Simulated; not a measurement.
# NiSi2/Si/NiSi2: the effect of an inserted layer, part 2 of 7

The clean NiSi2/Si/NiSi2 junction against two with a changed interface. Both electrodes are NiSi2 fluorite(111); the barrier is Si diamond(111) (whole bilayers). In the first transport cell, after relaxation, the nearest pair of electrode and barrier is Si–Si at 2.36 Å, along the normal, at the lower face and Si–Si at 2.36 Å, along the normal, at the upper one. Added layers are forced onto the same net, whatever their own spacing. All share a net of side 3.854 Å, which strains the lower electrode by +0.4 % and the barrier by -0.4 %, against typed lattice constants near PBE's. The first steps treat the bulk electrodes alone.

PBE DFT, plane waves, PAW files (the session's first sound run).

So far: The structure; The strained electrode.

### 3. Relaxation, 14 atoms

System of this step: NiSi2/Si/NiSi2. The cell holds 14 atoms: 12 Si and 2 Ni. Cell: a = 3.854 Å, b = 3.854 Å, c = 33.917 Å, α = 90.0°, β = 90.0°, γ = 120.0°. Vacuum lies along c.

The starting distances are typed guesses, too rough for a quantity that is exponential in distance. A short slab in vacuum serves: only the barrier and the layers next to it are taken over, and later cells can add or drop layers in the barrier's middle. The dipole correction removes the field that unlike faces would set up across the vacuum.

input.yaml

```yaml
crystal:
  lattice:
    - [3.854, 0.0, 0.0]
    - [-1.927, 3.3376619062, 0.0]
    - [0.0, 0.0, 33.9171319914]
  atoms:
    - { symbol: Si, position: [0.33333333, 0.66666667, 0.2358689998] }
    - { symbol: Si, position: [0.0, 0.0, 0.2819633432] }
    - { symbol: Ni, position: [0.33333333, 0.66666667, 0.3050105149] }
    - { symbol: Si, position: [0.66666667, 0.33333333, 0.3280576866] }
    - { symbol: Si, position: [0.66666667, 0.33333333, 0.3949855154] }
    - { symbol: Si, position: [0.0, 0.0, 0.4183220675] }
    - { symbol: Si, position: [0.0, 0.0, 0.4883317239] }
    - { symbol: Si, position: [0.33333333, 0.66666667, 0.5116682761] }
    - { symbol: Si, position: [0.33333333, 0.66666667, 0.5816779325] }
    - { symbol: Si, position: [0.66666667, 0.33333333, 0.6050144846] }
    - { symbol: Si, position: [0.66666667, 0.33333333, 0.6719423134] }
    - { symbol: Ni, position: [0.0, 0.0, 0.6949894851] }
    - { symbol: Si, position: [0.33333333, 0.66666667, 0.7180366568] }
    - { symbol: Si, position: [0.0, 0.0, 0.7641310002] }
kpoints:
  mp_grid: { grid: [8, 8, 1] }
scf:
  occupations: { method: fermi_dirac, width: 0.1 }
  max_iter: 150
hamiltonian:
  xc: pbe
efield:
  axis: 3
  dipole_correction: true
relax:
  f_tol: 0.04
  max_steps: 60
output:
  forces: true
```

The run is started by

```console
dft run input.yaml --threads 8 --pin off --max-ram 24576MiB --backend cpu --events-out ev --progress --plain --runs-dir out
```

Numbers of over 12 decimals in the logs are rounded to 6 here.

The log of the run:

```text
[...]
Crystal: 14 atoms, lattice volume = 436.288 Å³
Basis set: ecut = 420 eV, 8549 PW (Γ), exchange–correlation on 54×54×480 points (8 copies of the dense FFT grid, shifted against one another)
Bands: 56, of which v1, the nominal top of the filled ones, is band 42 counted from 1 (41 counted from 0)
Symmetry: 6 space group operations
k-points: 10 of 64 (time reversal used)
[...]
SCF iter   1: F=—  HF=-19307.450377 eV  |F-HF|=—  |Δ(HF+E_count)|=         —  Δρ=3.10e-3  dr2=3.49e-1  ethr=1.77e-3  p=-0.000 e·Å  D=-1.72e-14 V/Å  ΔV_dip=0.00 eV  dr2_dipole=4.84e-7  V_vac-E_F(+/−)=4.86/4.86 eV  ⟨swp⟩=10.3  Hψ=3173  notcnv=0  defer=3
efield: sawtooth ramp at fractional position 0.9500 (placed from the atoms, in the widest stretch of the axis that holds none; the zero of the levels goes with the place), width 0.1000; the density the first Hamiltonian is built on has a dipole p = -0.000 e·Å; the dipole correction subtracts the counter field D = -1.72e-14 V/Å, which shifts the + side's vacuum level by +0.00 eV against the − side's; the planar-averaged density in the ramp window peaks in size at 2.2e-5 e/Å³
[...]
SCF iter   2: F=—  HF=-19307.436082 eV  |F-HF|=—  |Δ(HF+E_count)|=   1.43e-2  Δρ=5.38e-3  dr2=9.76e-2  ethr=4.15e-4  p=-0.000 e·Å  D=-1.59e-6 V/Å  ΔV_dip=0.00 eV  dr2_dipole=6.13e-7  V_vac-E_F(+/−)=5.19/5.19 eV  ⟨swp⟩=2.6  Hψ=954  notcnv=0  defer=14
[...]
SCF iter   7: F=-19307.425805 eV  HF=-19307.425808 eV  |F-HF|=2.63e-6  |Δ(HF+E_count)|=   5.45e-6  Δρ=1.13e-5  dr2=3.48e-6  ethr=4.76e-8  p=-0.000 e·Å  D=-3.89e-9 V/Å  ΔV_dip=0.00 eV  dr2_dipole=1.43e-10  V_vac-E_F(+/−)=5.26/5.26 eV  ⟨swp⟩=5.0  Hψ=2107  notcnv=0
SCF 1 converged in 7 iterations: F = -19307.425805 eV  dr2 = 3.48e-6
[...]
relax step   1: F+E_penalty+E_count = -19307.42580537 eV  Δ(F+E_penalty+E_count) = +0.000e0 eV  max|allowed force component| = 7.735e-1 eV/Å  Δτ_max = 0.0000 Å  (7 SCF iters, dr2 threshold 4.00e-5 eV, accepted)
[...]
SCF iter   1: F=—  HF=-19307.539638 eV  |F-HF|=—  |Δ(HF+E_count)|=         —  Δρ=6.04e-3  dr2=3.35e-1  ethr=3.87e-4  p=-0.000 e·Å  D=-3.88e-9 V/Å  ΔV_dip=0.00 eV  dr2_dipole=1.89e-10  V_vac-E_F(+/−)=5.24/5.24 eV  ⟨swp⟩=1.3  Hψ=2203  notcnv=0  defer=14
efield: sawtooth ramp at fractional position 0.9500 (handed on by an earlier solve), width 0.1000; the density the first Hamiltonian is built on has a dipole p = -0.000 e·Å; the dipole correction subtracts the counter field D = -3.88e-9 V/Å, which shifts the + side's vacuum level by +0.00 eV against the − side's; the planar-averaged density in the ramp window peaks in size at 9.3e-6 e/Å³
[...]
SCF iter   2: F=—  HF=-19307.525846 eV  |F-HF|=—  |Δ(HF+E_count)|=   1.38e-2  Δρ=3.95e-3  dr2=8.01e-2  ethr=3.87e-4  p=-0.000 e·Å  D=-3.26e-7 V/Å  ΔV_dip=0.00 eV  dr2_dipole=2.05e-9  V_vac-E_F(+/−)=5.21/5.21 eV  ⟨swp⟩=2.1  Hψ=923  notcnv=0  defer=14
[...]
SCF iter   7: F=-19307.511580 eV  HF=-19307.511586 eV  |F-HF|=5.44e-6  |Δ(HF+E_count)|=   1.41e-6  Δρ=1.55e-5  dr2=7.13e-6  ethr=4.45e-8  p=0.000 e·Å  D=1.22e-7 V/Å  ΔV_dip=-0.00 eV  dr2_dipole=5.05e-10  V_vac-E_F(+/−)=5.29/5.29 eV  ⟨swp⟩=5.0  Hψ=2028  notcnv=0
SCF 2 converged in 7 iterations: F = -19307.511580 eV  dr2 = 7.13e-6
[...]
relax step   2: F+E_penalty+E_count = -19307.51158020 eV  Δ(F+E_penalty+E_count) = -8.577e-2 eV  max|allowed force component| = 3.065e-1 eV/Å  Δτ_max = 0.0948 Å  (7 SCF iters, dr2 threshold 3.74e-5 eV, accepted)
SCF iter   1: F=—  HF=-19307.545028 eV  |F-HF|=—  |Δ(HF+E_count)|=         —  Δρ=3.96e-3  dr2=1.80e-1  ethr=1.46e-3  p=0.000 e·Å  D=1.22e-7 V/Å  ΔV_dip=-0.00 eV  dr2_dipole=1.08e-10  V_vac-E_F(+/−)=5.29/5.29 eV  ⟨swp⟩=3.9  Hψ=1490  notcnv=0  defer=12
[...]
SCF iter   7: F=-19307.530487 eV  HF=-19307.530489 eV  |F-HF|=1.46e-6  |Δ(HF+E_count)|=   8.20e-7  Δρ=1.32e-5  dr2=2.33e-6  ethr=6.99e-9  p=-0.000 e·Å  D=-2.14e-7 V/Å  ΔV_dip=0.00 eV  dr2_dipole=1.35e-10  V_vac-E_F(+/−)=5.34/5.34 eV  ⟨swp⟩=5.0  Hψ=2178  notcnv=0
SCF 3 converged in 7 iterations: F = -19307.530487 eV  dr2 = 2.33e-6
relax step   3: F+E_penalty+E_count = -19307.53048749 eV  Δ(F+E_penalty+E_count) = -1.891e-2 eV  max|allowed force component| = 2.890e-2 eV/Å  Δτ_max = 0.0644 Å  (7 SCF iters, dr2 threshold 5.87e-6 eV, accepted)
[...]
SCF iter   4: F=-19307.530489 eV  HF=-19307.530489 eV  |F-HF|=4.14e-8  |Δ(HF+E_count)|=   4.40e-8  Δρ=1.46e-6  dr2=6.52e-8  ethr=1.19e-10  p=-0.000 e·Å  D=-1.60e-7 V/Å  ΔV_dip=0.00 eV  dr2_dipole=8.93e-13  V_vac-E_F(+/−)=5.34/5.34 eV  ⟨swp⟩=4.0  Hψ=2363  notcnv=0
SCF 4 converged in 4 iterations: F = -19307.530489 eV  dr2 = 6.52e-8
relax step   4: F+E_penalty+E_count = -19307.53048920 eV  Δ(F+E_penalty+E_count) = -1.708e-6 eV  max|allowed force component| = 2.916e-2 eV/Å  Δτ_max = 0.0000 Å  (4 SCF iters, accepted)
SCF converged after 4 iterations
Free energy (F): -19307.530489 eV
[...]
Internal energy: -19307.321856 eV  (E = F + TS)
E sigma→0 (E₀):  -19307.426172 eV
Entropy (-TS):   -0.208634 eV (-14.902 meV/atom)
Fermi energy:    2.179659 eV
Dipole field:    D = 0.000001 V/Å  (p = 0.000002 e·Å, saw-weighted, corrected)
Work function:   Φ+ = 5.3375 eV   Φ− = 5.3375 eV
Levels:          The Fermi level and band energies are counted from a zero that moves with the ramp; work functions are not
[...]
--- Forces (eV/Å), atoms counted from 1 ---
  atom   1  Si     0.00000000     0.00000000     0.00756602
  atom   2  Si     0.00000000     0.00000000     0.00954058
  atom   3  Ni     0.00000000     0.00000000    -0.02915897
  atom   4  Si     0.00000000    -0.00000000     0.00446285
  atom   5  Si     0.00000000    -0.00000000    -0.01366087
  atom   6  Si     0.00000000     0.00000000     0.01919168
  atom   7  Si     0.00000000    -0.00000000     0.02767877
  atom   8  Si     0.00000000     0.00000000    -0.02769617
  atom   9  Si     0.00000000    -0.00000000    -0.01916898
  atom  10  Si    -0.00000000     0.00000000     0.01367144
  atom  11  Si     0.00000000     0.00000000    -0.00446437
  atom  12  Ni    -0.00000000    -0.00000000     0.02912549
  atom  13  Si    -0.00000000    -0.00000000    -0.00953932
  atom  14  Si    -0.00000000    -0.00000000    -0.00754836
  max |Σ_I F_I| component: 2.04e-7 eV/Å
--- Relaxed structure (4 steps of the walk, 4 accepted, 0 SCFs on fresh bases) ---
  F+E_penalty+E_count = -19307.53048920 eV   max|allowed force component| = 2.916e-2 eV/Å
  atoms:
    - { symbol: Si, position: [0.333333, 0.666667, 0.232370] }
    - { symbol: Si, position: [1.7264825601390138e-18, -1.3028127166248005e-17, 0.277696] }
    - { symbol: Ni, position: [0.333333, 0.666667, 0.300315] }
    - { symbol: Si, position: [0.666667, 0.333333, 0.325510] }
    - { symbol: Si, position: [0.666667, 0.333333, 0.395074] }
    - { symbol: Si, position: [7.839843298666097e-18, -1.302812716624801e-17, 0.418260] }
    - { symbol: Si, position: [7.854710840399015e-18, -1.3028127166248015e-17, 0.488280] }
    - { symbol: Si, position: [0.333333, 0.666667, 0.511720] }
    - { symbol: Si, position: [0.333333, 0.666667, 0.581740] }
    - { symbol: Si, position: [0.666667, 0.333333, 0.604926] }
    - { symbol: Si, position: [0.666667, 0.333333, 0.674490] }
    - { symbol: Ni, position: [1.4756737949069998e-17, -1.3028127166248023e-17, 0.699685] }
    - { symbol: Si, position: [0.333333, 0.666667, 0.722304] }
    - { symbol: Si, position: [1.301743905547891e-17, -1.3028127166248026e-17, 0.767630] }
```

Run time: 7.9 s. Hardware: 8 threads of Arm Neoverse V2, shared host; peak memory 1.2 GiB; 59 s of CPU time.

Step by step:

```
step  energy less that of the first step (eV)  largest force component (eV/Å)
   1                                   0.0000                          0.7735
   2                                  -0.0858                          0.3065
   3                                  -0.1047                          0.0289
   4                                  -0.1047                          0.0292
```

Forces are held to the 6 operations that the run works with; a distortion that breaks them can't arise in this run.

The atoms that moved most (Å):

```
atom     dx     dy      dz  length
Ni12  0.000  0.000   0.159   0.159
 Ni3  0.000  0.000  -0.159   0.159
Si13  0.000  0.000   0.145   0.145
 Si2  0.000  0.000  -0.145   0.145
Si14  0.000  0.000   0.119   0.119
 Si1  0.000  0.000  -0.119   0.119
 Si4  0.000  0.000  -0.086   0.086
Si11  0.000  0.000   0.086   0.086
```

The relaxed structure:

```cif
data_structure
_symmetry_space_group_name_H-M 'P 1'
_symmetry_Int_Tables_number 1
_cell_length_a 3.8540
_cell_length_b 3.8540
_cell_length_c 33.9171
_cell_angle_alpha 90.000
_cell_angle_beta 90.000
_cell_angle_gamma 120.000
_cell_volume 436.29
loop_
_atom_site_label
_atom_site_type_symbol
_atom_site_fract_x
_atom_site_fract_y
_atom_site_fract_z
_atom_site_occupancy
Si1 Si 0.33333 0.66667 0.23237 1
Si2 Si 0.00000 0.00000 0.27770 1
Ni3 Ni 0.33333 0.66667 0.30032 1
Si4 Si 0.66667 0.33333 0.32551 1
Si5 Si 0.66667 0.33333 0.39507 1
Si6 Si 0.00000 0.00000 0.41826 1
Si7 Si 0.00000 0.00000 0.48828 1
Si8 Si 0.33333 0.66667 0.51172 1
Si9 Si 0.33333 0.66667 0.58174 1
Si10 Si 0.66667 0.33333 0.60493 1
Si11 Si 0.66667 0.33333 0.67449 1
Ni12 Ni 0.00000 0.00000 0.69968 1
Si13 Si 0.33333 0.66667 0.72230 1
Si14 Si 0.00000 0.00000 0.76763 1
```

This step gave:

| Item | Value |
| --- | --- |
| free energy | -19307.5305 eV |
| Fermi energy | 2.180 eV |
| work function, upper face | 5.337 eV |
| work function, lower face | 5.338 eV |
| dipole moment | 1.69e-6 e·Å |
| dipole field | 7.00e-7 V/Å |

The largest force component on a free atom ends at 0.029 eV/Å. The work functions of the outer faces are 5.34 and 5.34 eV.

(Part 2 of 7 ends here.)

[Logs are printed without paths, hosts, clocks, repeated set-up lines and the standing remarks that a program may print on its own settings, such as how far it seeks lower states.]

[Hosts, paths, dates, database ids (printed as entryN), source tags and the programs' standing remarks are cut or masked in the printed files.]
